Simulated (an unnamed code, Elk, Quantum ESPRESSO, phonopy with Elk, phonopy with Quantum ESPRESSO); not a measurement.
The system is CsH, space group F-43m.

```xyz
2
Lattice="0.0000 3.3439 3.3439 3.3439 0.0000 3.3439 3.3439 3.3439 0.0000" Properties=species:S:1:pos:R:3 pbc="T T T"
Cs    0.0000    0.0000    0.0000
H     1.6720    1.6720    1.6720
```

Computed with the unnamed code: DFT LDA, scalar-relativistic, plane waves, PAW. Run with cutoff 420 eV, 6×6×6 k-mesh, fixed occupations.

The structure was built from a prototype and need not be the compound's stable phase.

Give the static dielectric tensor (ions relaxed, fixed cell) at this level of theory.

Cubic symmetry reduces a second-rank tensor to one number. Polar modes add to the electronic screening, so the static value lies above ε∞ (2.87 on average), here by 2.20. The static dielectric tensor (ions relaxed, fixed cell) is isotropic, 5.07.

Static dielectric tensor (ions relaxed, fixed cell):

```
5.07 0.00 0.00
0.00 5.07 0.00
0.00 0.00 5.07
```

Run time: 6.4 s on 2 threads of Intel Xeon 6975P-C (Granite Rapids), shared host (unnamed code, DFPT phonons, LDA, CsH, 2 atoms, k-mesh 6×6×6, cutoff 420 eV).

[Host names and launcher messages were left out of these logs when they were recorded.]

[Logs are printed without paths, hosts, clocks, repeated set-up lines and the standing remarks that a program may print on its own settings, such as how far it seeks lower states.]

[Hosts, paths, dates, database ids (printed as entryN), source tags and the programs' standing remarks are cut or masked in the printed files.]

[This study's Quantum ESPRESSO runs used version 7.5.]
